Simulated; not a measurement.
# MoSSe/MoSSe/MoSSe (multilayer of trigonal-prismatic sheets): band gap by G0W0 on PBE, part 2 of 2

How far does one-shot GW move the PBE gap of MoSSe/MoSSe/MoSSe (multilayer of trigonal-prismatic sheets)?

PBE, then G0W0 on it, plane waves, PAW. Known limits of the many-body steps: not at the basis limit; coarse mesh for a sheet; no spin-orbit coupling.

So far. Step 2 (Bands along the symmetry lines): The gap is indirect, with the least direct gap 0.19 eV higher.

**3. The quasiparticle correction**

Now the one-shot GW correction: screening in the RPA, then the self-energy of the levels asked for. This step takes PAW set soft_1 files.

This step: G0W0 on PBE, plane waves, PAW; PAW set soft_1.

Contents of input.yaml:

```yaml
crystal:
  lattice:
    - [3.2134993904, 0.0, 0.0]
    - [-1.6067496952, 2.7829721071, 0.0]
    - [0.0, 0.0, 54.5]
  atoms:
    - { symbol: Mo, position: [0.3333333333, 0.6666666667, 0.3876923485] }
    - { symbol: S, position: [0.6666666667, 0.3333333333, 0.4158205254] }
    - { symbol: Se, position: [0.6666666667, 0.3333333333, 0.3563250647] }
    - { symbol: Mo, position: [0.6666666667, 0.3333333333, 0.5017292267] }
    - { symbol: S, position: [0.3333333333, 0.6666666667, 0.529844527] }
    - { symbol: Se, position: [0.3333333333, 0.6666666667, 0.4703934954] }
    - { symbol: Mo, position: [0.3333333333, 0.6666666667, 0.6155233242] }
    - { symbol: S, position: [0.6666666667, 0.3333333333, 0.6436749353] }
    - { symbol: Se, position: [0.6666666667, 0.3333333333, 0.5841645917] }
  periodic: [true, true, false]
kpoints:
  mp_grid: { grid: [9, 9, 1] }
hamiltonian:
  xc: pbe
  pseudopotentials: { kind: paw, paw: { folder: soft_1 } }
scf:
  occupations: { method: fixed }
  convergence: { dr2_threshold: 1.0e-10 }
gw:
  n_empty_bands: 648
  ecut_chi: 70.0
  qp_bands: [v3, c3]
  qp_kpoints: band_edges
  screening: { model: contour_deformation }
```

The run is started by

```bash
$ dft run input.yaml --threads 2 --pin off --max-ram 73728MiB --backend cuda --events-out ev --progress --plain --runs-dir out --devices 1 --max-vram 13GiB
```

Numbers of over 12 decimals in the logs are rounded to 6 here.

Output:

```text
GPUs: using 1 of 1 available (devices: 1).
[...]
GPU FFT provider: cuFFT
GPU libraries: cuBLAS 13.8.2, cuFFT 12.4.0, cuSOLVER 12.3.4
Crystal: 9 atoms, lattice volume = 487.398 Å³
Basis set: ecut = 420 eV, 9663 PW (Γ)
Bands: 65, of which v1, the nominal top of the filled ones, is band 54 counted from 1 (53 counted from 0)
Symmetry: 6 space group operations
[...]
k-points: 12 of 81 (time reversal used)
[...]
GPU buffer pool allocated for 216000 grid points (all kernels)
[...]
SCF iter   1: F=—  HF=-33992.072740 eV  |F-HF|=—  |Δ(HF+E_count)|=         —  Δρ=4.63e-2  dr2=1.63e1  ethr=3.10e-3  ⟨swp⟩=7.0  Hψ=3724  notcnv=0  defer=90
[...]
SCF iter  27: F=-33988.454184 eV  HF=-33988.454184 eV  |F-HF|=1.50e-9  |Δ(HF+E_count)|=  2.55e-10  Δρ=6.30e-8  dr2=7.84e-11  ethr=1.00e-12  ⟨swp⟩=18.1  Hψ=3781  notcnv=0
SCF 1 converged in 27 iterations: F = -33988.454184 eV  dr2 = 7.84e-11
[...]
NSCF: frozen V_eff on 12 k-points
the band table was solved once the SCF had ended and its energy, with any forces and stress, was formed, with the checks that follow a solve (4260 applications of the Hamiltonian). They found nothing against the state; the energy, forces and stress were not computed again (output.eigenvalues in the input reference)
[...]
G₀W₀ screening: q 1/12
[... further progress lines ...]
[...]
SCF converged after 27 iterations
Free energy (F): -33988.454184 eV
[...]
Internal energy: -33988.454184 eV  (E = F + TS)
E sigma→0 (E₀):  -33988.454184 eV
Fermi energy:    -4.814767 eV
[...]
--- Band table (eV; the first three rows and the last of 12) ---
  k-point 0: bands = [... 50 lower, -6.1231, -5.8162, -5.3682, -4.8148, -3.3931, -3.3931, -3.0347, -3.0347, ... 7 higher]
  k-point 1: bands = [... 50 lower, -6.2554, -5.8794, -5.4341, -5.0397, -3.7115, -3.5104, -3.3670, -3.0309, ... 7 higher]
  k-point 2: bands = [... 50 lower, -6.4559, -6.3757, -6.0361, -5.5377, -4.2995, -3.7859, -3.6976, -3.2418, ... 7 higher]
  k-point 11: bands = [... 50 lower, -7.1173, -6.2683, -5.6505, -4.9948, -4.5754, -3.9475, -3.5968, -3.2990, ... 7 higher]
  ° read free of the cell's end (the report's vacuum.weakly_bound_levels)
--- G₀W₀: contour deformation, 8 samples at zero and on the imaginary axis and 2 off it, 81 q-points, 648 empty bands' worth ---
  eigenvalues of the whole cell's RPA ε∞ on this k-mesh (on a slab, of 1 + 4πα/V) = 1.2940, 6.1980, 6.1980; static W/v taken at q = 0 is 0.297781
  bands read: the sum over 702 bands ends inside a degenerate multiplet in 1 slot, whose members it reads at an even weight; the widest, k=0: bands 702 to 703 (counted from 1) at 1/2 each
  gw.qp_kpoints: band_edges: 12 of 12 stored k-points solved, in 1 pass; an edge of the gap read off the rows below is read off those points alone
    ik  band        ε_KS         Σx   Σc(E_QP)       V_xc       Z   E_QP_lin       E_QP  E_QP is
     0    52     -5.8162   -18.6639     1.3401   -17.2852  0.7370    -5.8549    -5.8548  root
     0    53     -5.3682   -18.8069     1.0689   -17.7907  0.7300    -5.3155    -5.3155  root
     0    54     -4.8148   -19.2397     0.7999   -18.5555  0.7310    -4.6993    -4.6990  root
     0    55     -3.3931   -13.8770    -3.9887   -18.4975  0.7258    -2.7494    -2.7614  root
     0    56     -3.3931   -13.8770    -3.9887   -18.4975  0.7258    -2.7494    -2.7614  root
     0    57     -3.0347   -13.8958    -3.9453   -18.3826  0.7103    -2.4799    -2.4933  root
     1    52     -5.8794   -18.9848     1.2803   -17.7040  0.7388    -5.8799    -5.8799  root
     1    53     -5.4341   -18.6620     1.3832   -17.2574  0.7344    -5.4555    -5.4555  root
     1    54     -5.0397   -19.1565     0.9656   -18.2888  0.7273    -4.9419    -4.9417  root
     1    55     -3.7115   -13.5535    -3.8153   -17.9532  0.7331    -3.1169    -3.1271  root
     1    56     -3.5104   -13.9875    -4.0137   -18.6130  0.7243    -2.8871    -2.8987  root
     1    57     -3.3670   -14.0979    -3.9402   -18.6264  0.7146    -2.7667    -2.7788  root
     2    52     -6.3757   -18.6415     1.6656   -16.9197  0.7270    -6.4319    -6.4319  root
     2    53     -6.0361   -18.6649     1.6185   -16.9964  0.7324    -6.0861    -6.0860  root
     2    54     -5.5377   -19.0504     1.3481   -17.7543  0.7187    -5.4859    -5.4858  root
     2    55     -4.2995   -13.5693    -3.6978   -17.8324  0.7350    -3.7262    -3.7343  root
     2    56     -3.7859   -14.4396    -3.8069   -18.8431  0.7214    -3.1785    -3.1893  root
     2    57     -3.6976   -14.0643    -3.9455   -18.6297  0.7377    -3.0686    -3.0777  root
     3    52     -6.4666   -18.7216     1.7533   -16.9213  0.7235    -6.5136    -6.5136  root
     3    53     -6.0161   -19.2480     1.8273   -17.3579  0.7294    -6.0791    -6.0790  root
     3    54     -5.9143   -18.6856     1.4597   -17.2420  0.7160    -5.8983    -5.8983  root
     3    55     -4.1842   -14.1744    -3.9785   -18.7675  0.7263    -3.5585    -3.5697  root
     3    56     -4.0669   -15.3791    -3.9768   -20.0358  0.7200    -3.3731    -3.3870  root
     3    57     -3.5117   -14.3602    -4.0826   -19.0627  0.7287    -2.8820    -2.8918  root
     4    52     -6.3606   -18.0974     1.4212   -16.6303  0.7338    -6.4064    -6.4065  root
     4    53     -5.7047   -18.5990     1.8279   -16.6339  0.7372    -5.8421    -5.8418  root
     4    54     -5.7013   -18.0347     1.3864   -16.5839  0.7271    -5.7661    -5.7658  root
     4    55     -4.0778   -16.4617    -4.2888   -21.5232  0.7125    -3.2861    -3.3051  root
     4    56     -3.7735   -15.1114    -4.4365   -20.2265  0.7083    -3.0789    -3.0949  root
     4    57     -3.4511   -16.4537    -4.3035   -21.5192  0.7167    -2.6721    -2.6891  root
     5    52     -6.1193   -19.1051     1.4267   -17.7068  0.7290    -6.0910    -6.0909  root
     5    53     -5.7282   -18.6945     1.5712   -17.0578  0.7379    -5.7936    -5.7936  root
     5    54     -5.3399   -19.0957     1.3260   -17.8172  0.7210    -5.2925    -5.2924  root
     5    55     -4.2488   -13.5293    -3.6398   -17.7321  0.7363    -3.6782    -3.6859  root
     5    56     -3.8347   -14.0334    -3.9394   -18.6105  0.7377    -3.1874    -3.1971  root
     5    57     -3.6808   -14.2213    -3.8757   -18.6825  0.7219    -3.0845    -3.0954  root
     6    52     -6.3417   -19.0824     1.7170   -17.3448  0.7260    -6.3623    -6.3624  root
     6    53     -6.2064   -18.9287     1.7959   -17.0641  0.7294    -6.2752    -6.2752  root
     6    54     -5.6362   -19.3654     1.4667   -17.9459  0.7198    -5.5890    -5.5889  root
     6    55     -4.5205   -13.7297    -3.5936   -17.8827  0.7361    -3.9543    -3.9611  root
[...]
10    52     -6.5071   -18.9671     0.8288   -18.2473  0.7268    -6.3982    -6.3980  root
    10    53     -5.8856   -18.9440     0.8285   -18.2456  0.7314    -5.7559    -5.7554  root
    10    54     -5.2320   -18.9528     0.8091   -18.2610  0.7272    -5.1149    -5.1148  root
    10    55     -4.2944   -15.8111    -3.8534   -20.3476  0.7200    -3.5981    -3.6113  root
    10    56     -3.6950   -15.5507    -3.8989   -20.1133  0.7258    -3.0200    -3.0314  root
    10    57     -3.4123   -13.8833    -4.3492   -18.8813  0.7233    -2.7483    -2.7636  root
    11    52     -6.2683   -18.9921     0.5280   -18.6182  0.7279    -6.1146    -6.1142  root
    11    53     -5.6505   -18.9360     0.5232   -18.5862  0.7335    -5.4773    -5.4771  root
    11    54     -4.9948   -18.9586     0.5068   -18.6135  0.7282    -4.8335    -4.8332  root
    11    55     -4.5754   -16.1112    -3.6627   -20.4661  0.7231    -3.8717    -3.8833  root
    11    56     -3.9475   -16.1225    -3.6690   -20.4737  0.7273    -3.2555    -3.2653  root
    11    57     -3.5968   -12.7594    -4.1538   -17.5107  0.7373    -2.9898    -2.9993  root
```

Wall time 4.9 min (1 × NVIDIA H100 80GB HBM3 (shared by 6 runs) with 2 threads of AMD EPYC 7R13 (Zen 3), shared host); peak memory 3.8 GiB.

Numbers from this step:

```yaml
bands_summed: 702
plane_waves_in_the_screening_matrix: 639
q_points_in_the_mesh: 81
g0w0_gap_on_the_mesh: 0.7378 eV
k_of_the_valence_top: 0, 0, 0
k_of_the_conduction_bottom: 0.1111, 0.2222, 0
starting_gap_on_the_mesh: 0.2393 eV
z_at_the_valence_top: 0.7310
z_at_the_conduction_bottom: 0.7361
least_direct_g0w0_gap_on_the_computed_points: 0.9499 eV
```

The gap on the mesh goes from 0.24 eV to 0.74 eV, a correction of +0.50 eV, though a band edge has moved to another state.

Limits: finite bands, cutoff and mesh; coarse mesh for a sheet; no spin-orbit coupling. v1 is the top filled band, c1 the lowest empty one. The levels before and after the correction (eV, zero at the valence-band top of each column):

```csv
,conduction bottom,valence top
Kohn-Sham,0.24,0.00
G0W0,0.74,0.00
```

```csv
,level,occupation,energy (eV)
Kohn-Sham,Γ v3,2,-1.001
Kohn-Sham,Γ v2,2,-0.553
Kohn-Sham,Γ v1,2,0.000
Kohn-Sham,Γ c1-c2,0,1.422
Kohn-Sham,Γ c3,0,1.780
Kohn-Sham,(0.111 0.222 0) v3,2,-1.527
Kohn-Sham,(0.111 0.222 0) v2,2,-1.392
Kohn-Sham,(0.111 0.222 0) v1,2,-0.821
Kohn-Sham,(0.111 0.222 0) c1,0,0.294
Kohn-Sham,(0.111 0.222 0) c2,0,0.891
Kohn-Sham,(0.111 0.222 0) c3,0,0.929
G0W0,Γ v3,2,-1.156
G0W0,Γ v2,2,-0.616
G0W0,Γ v1,2,0.000
G0W0,Γ c1-c2,0,1.938
G0W0,Γ c3,0,2.206
G0W0,(0.111 0.222 0) v3,2,-1.663
G0W0,(0.111 0.222 0) v2,2,-1.576
G0W0,(0.111 0.222 0) v1,2,-0.890
G0W0,(0.111 0.222 0) c1,0,0.738
G0W0,(0.111 0.222 0) c2,0,1.412
G0W0,(0.111 0.222 0) c3,0,1.440
```

How the two edges are built up, in eV (the quasiparticle level is the starting level plus Σx plus Σc less Vxc):

```csv
run,edge,start,Σx,Σc,Vxc,Z,QP
G0W0,valence top,-4.81,-19.24,0.80,-18.56,0.73,-4.70
G0W0,conduction bottom,-4.52,-13.73,-3.59,-17.88,0.74,-3.96
```

 Where G0W0 reorders the edges (G0W0), the two states listed lie further apart at the start than the starting gap.

**4. Spin-orbit coupling**

The many-body steps leave out spin-orbit coupling, so its effect is taken from a two-component run, with twice the bands.

This step: DFT, PBE with spin-orbit coupling, plane waves, PAW; PAW set soft_1.

Edit input.yaml of step 3 so:

```diff
@@ -18,13 +18,19 @@
   mp_grid: { grid: [9, 9, 1] }
+  band_path:
+    path:
+      - [0.0, 0.0, 0.0]
+      - [0.5, 0.0, 0.0]
+      - [0.3333333333, 0.3333333333, 0.0]
+      - [0.1666666667, 0.1666666667, 0.0]
+    npoints: 1
 hamiltonian:
   xc: pbe
-  pseudopotentials: { kind: paw, paw: { folder: soft_1 } }
+  pseudopotentials: { kind: paw_fr, paw: { folder: soft_1 } }
 scf:
-  occupations: { method: fixed }
-  convergence: { dr2_threshold: 1.0e-10 }
-gw:
-  n_empty_bands: 648
-  ecut_chi: 70.0
-  qp_bands: [v3, c3]
-  qp_kpoints: band_edges
-  screening: { model: contour_deformation }
+  occupations: { method: fermi_dirac, width: 0.02 }
+  n_extra_bands: 14
+magnetization:
+  noncollinear: true
+  spin_orbit: true
+output:
+  eigenvalues: true
```

Output:

```text
[...]
GPUs: using 1 of 1 available (devices: 1).
[...]
non-collinear run that drives no moment, with spin-orbit: no starting moment large enough to seed its density (crystal.atoms[].spin), no starting occupations that ask for one, no magnetisation constraint and no magnetic field, so the semilocal B_xc is pinned to zero
[...]
GPU FFT provider: cuFFT
GPU libraries: cuBLAS 13.8.2, cuFFT 12.4.0, cuSOLVER 12.3.4
Crystal: 9 atoms, lattice volume = 487.398 Å³
Basis set: ecut = 420 eV, 9663 PW (Γ)
Bands: 122, of which v1, the nominal top of the filled ones, is band 108 counted from 1 (107 counted from 0)
Symmetry: 6 space group operations + 6 with time reversal
[...]
k-points: 12 of 81 (time reversal used)
Projection manifold: j_resolved (fully-relativistic pseudo-atomic orbitals)
[...]
GPU buffer pool allocated for 216000 grid points (all kernels)
[...]
SCF iter   1: F=—  HF=-33996.096745 eV  |F-HF|=—  |Δ(HF+E_count)|=         —  Δρ=4.63e-2  dr2=1.63e1  dr2_m=0.00e0 (ungated)  ethr=3.10e-3  |M|=0.00e0 ∫|m|=0.00e0 μB  |m|>n=0.0e0 m-floor=0.0e0 τ_xc=0.0e0  β_m=0.30  ⟨swp⟩=11.8  Hψ=9558  notcnv=0
[...]
spin=Noncollinear: Resta preconditioning applied to the charge; magnetization (m_x, m_y, m_z) channels mix plain (no charge-response kernel on spin).
[...]
SCF 1 converged in 16 iterations: F = -33992.468383 eV  dr2 = 2.94e-8
[...]
SCF converged after 16 iterations
Magnetization: |M| = 0.0000 μB,  M = (+0.0000, +0.0000, +0.0000) μB
Absolute magnetization: 0.0000 μB (∫|m|)
  site 0: m = (+0.0000, +0.0000, +0.0000) μB, |m| = 0.0000 μB  (R = 0.99 Å)
  site 1: m = (+0.0000, +0.0000, +0.0000) μB, |m| = 0.0000 μB  (R = 0.99 Å)
  site 2: m = (+0.0000, +0.0000, +0.0000) μB, |m| = 0.0000 μB  (R = 1.04 Å)
  site 3: m = (+0.0000, +0.0000, +0.0000) μB, |m| = 0.0000 μB  (R = 0.99 Å)
  site 4: m = (+0.0000, +0.0000, +0.0000) μB, |m| = 0.0000 μB  (R = 0.99 Å)
  site 5: m = (+0.0000, +0.0000, +0.0000) μB, |m| = 0.0000 μB  (R = 1.04 Å)
  site 6: m = (+0.0000, +0.0000, +0.0000) μB, |m| = 0.0000 μB  (R = 0.99 Å)
  site 7: m = (+0.0000, +0.0000, +0.0000) μB, |m| = 0.0000 μB  (R = 0.99 Å)
  site 8: m = (+0.0000, +0.0000, +0.0000) μB, |m| = 0.0000 μB  (R = 1.04 Å)
Free energy (F): -33992.468383 eV
[...]
Internal energy: -33992.468345 eV  (E = F + TS)
E sigma→0 (E₀):  -33992.468364 eV
Entropy (-TS):   -0.000038 eV (-0.004 meV/atom)
Fermi energy:    -4.700607 eV
[...]
--- Band table (eV; the first three rows and the last of 12) ---
  k-point 0: bands = [... 104 lower, -5.3619, -5.3619, -4.8052, -4.8052, -3.4413, -3.4413, -3.3556, -3.3556, ... 10 higher]
  k-point 1: bands = [... 104 lower, -5.4330, -5.4315, -5.0324, -5.0298, -3.7312, -3.7186, -3.5156, -3.5013, ... 10 higher]
  k-point 2: bands = [... 104 lower, -6.0316, -6.0198, -5.5418, -5.5247, -4.3117, -4.2802, -3.7924, -3.7855, ... 10 higher]
  k-point 11: bands = [... 104 lower, -5.7265, -5.5667, -5.0725, -4.9099, -4.5811, -4.5680, -3.9537, -3.9430, ... 10 higher]
  ° read free of the cell's end (the report's vacuum.weakly_bound_levels)
```

Wall time 16 s (1 × NVIDIA H100 80GB HBM3 (shared by 6 runs) with 2 threads); peak memory 1.2 GiB; 21 s of CPU time.

This step gave:

| Property | Result |
| --- | --- |
| gap | 0.2146 eV |
| valence top at | Γ |
| conduction bottom at | k = (0.167, 0.167, 0.000) |
| least direct gap | 0.3288 eV |
| cell height | 54.5 Å |
| thickness between outer atoms | 15.66 Å |
| ionisation potential (top face) | 5.825 eV |
| electron affinity (top face) | 5.610 eV |

The gap stands −0.02 eV against PBE.

With spin-orbit coupling the PBE gap goes from 0.231 eV to 0.215 eV, a change of −0.016 eV, read at the same corners and edge points and on the mesh. Added to the G0W0 gap, 0.738 eV, it gives 0.721 eV.

**5. Summary of results**

```
PBE gap                    : 0.23 eV, indirect
G0W0 gap on the mesh       : 0.74 eV, from k = Γ to k = (0.111, 0.222, 0.000)
with the spin-orbit change : 0.72 eV
GW settings                : 9×9×1 mesh, 648 empty bands, screening to 70 eV, PAW set soft_1 files
known limits               : not at the basis limit; coarse mesh for a sheet
```

In words: The correction moves the gap on the mesh from 0.24 eV to 0.74 eV (+0.50 eV). The two states that bound the G0W0 gap shift by +0.12 and +0.56 eV on the run's own scale; in a sheet such absolute shifts are far from their band limit. G0W0 reorders the edges: its gap runs from Γ to (0.111, 0.222, 0.000), states that lie 0.29 eV apart in PBE. Like for like they move by +0.44 eV; the correction varies over the zone, so a rigid shift is only rough here. Z is 0.73 and 0.74 at the edges, as usual for well-defined quasiparticles. The GW step took 4.9 min, about 34 times the 8.8 s of the PBE step. The run is at finite bands, cutoff and mesh; with a second rung (313 bands and 38 eV gave 0.69 eV, 702 bands and 70 eV 0.74 eV), a line in one over the bands estimates the limit at 0.78 eV on this mesh. The mesh in the plane is coarse for a sheet; gap and any exciton binding can still move on denser ones.

[Paths, hosts, dates, memory and timing lines, banners, echoed tables and standing remarks are left out of the program output.]

[Logs are printed without paths, hosts, clocks, repeated set-up lines and the standing remarks that a program may print on its own settings, such as how far it seeks lower states.]

[Runs of the session that timed out or met a known fault of the program may be left out.]

[Cells called generated may have been cut or substituted from an entry of the Crystallography Open Database or the Materials Project.]

[Hosts, paths, dates, database ids (printed as entryN), source tags and the programs' standing remarks are cut or masked in the printed files.]
